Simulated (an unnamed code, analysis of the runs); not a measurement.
## (C≡C)1 chain with isocyanide ends, between Au electrodes: current against bias, fitted and tested on a withheld row

System: (C≡C)1 chain with isocyanide ends, between Au electrodes, 74 Au, 4 C and 2 N in the cell. Electrodes: Au; the apex atoms were set 10.532 Å apart; the free molecule is [C-]#[N+]C#C[N+]#[C-]. Cell as run: a = 8.825, b = 8.825, c = 31.812 Å, angles 90.0, 90.0, 60.0°, 80 atoms. From the study “A homologous series of junctions, from (C≡C)1 chain with isocyanide ends, between Au (111) faces with adatoms”.

Method: DFT PBE, plane waves, PAW; relaxation of a junction, electrodes held but for their tips; Landauer integrals over the computed T(E), interpolated linearly between its energies (unnamed code). The program's warnings: xc potential rough in thin density. Semilocal functionals put a molecule's frontier levels too near the Fermi level, so conductances off resonance usually come out too high. The mesh of 4 × 4 points across the current is coarse: where the lead's channel count steps, T(E) can show bumps that belong to the mesh. The free region is short: held atoms still bear up to 0.6 eV/Å after a relaxation. Spin-orbit coupling is left out, which matters for the bands of heavy atoms.

Current from the zero-bias T(E). The two levels move by half the bias each and T(E) is held rigid.

Computed values, one withheld:

```csv
bias (V),current (μA)
0,0.00
0.1,0.78
0.2,1.65
0.3,2.74
0.4,4.25
0.5,6.44
0.6,9.59
0.7,13.99
0.8,?
```

Q: What current should the row at bias = 0.8 V hold? Fit a suitable law to the other rows.

**Law.** With a transmission fixed at zero bias and a window split evenly, the current is odd in the bias: the first term is the conductance and the next ones follow the change of the transmission across the window. In symbols, I = c1 V + c3 V³ + c5 V⁵, with current in μA.

**Fit.** Least squares on 7 rows gives c1 = 7.3878, c3 = 18.1985 and c5 = 15.3908.

```csv
bias (V),computed,fit,computed − fit
0.1,0.78,0.757,0.023
0.2,1.65,1.628,0.022
0.3,2.74,2.745,-0.005
0.4,4.25,4.277,-0.027
0.5,6.44,6.450,-0.010
0.6,9.59,9.560,0.030
0.7,13.99,14.000,-0.010
```

In this fit the linear term is a conductance of 0.0954 G₀ (G₀ = 77.48 μS).

**Prediction.** At bias = 0.8 V the law predicts 20.271 μA. The computed value is 19.77 μA, 0.501 below the prediction (2.5 % of it). The row lies beyond the fitted rows, so this is an extrapolation. The miss is 25 times the rms residual of the fit, 0.020.

So the prediction fails: the law follows the fitted rows but not this one.

Run time: 74 s on 1 × NVIDIA GB200 (shared by up to 2 runs) with 16 threads of Arm Neoverse V2, shared host (unnamed code, SCF, transmission and DOS, PBE, Au37C2N, 80 atoms, k-mesh 4×4×1, cutoff 420 eV).

[Logs are printed without paths, hosts, clocks, repeated set-up lines and the standing remarks that a program may print on its own settings, such as how far it seeks lower states.]

[Hosts, paths, dates, database ids (printed as entryN), source tags and the programs' standing remarks are cut or masked in the printed files.]
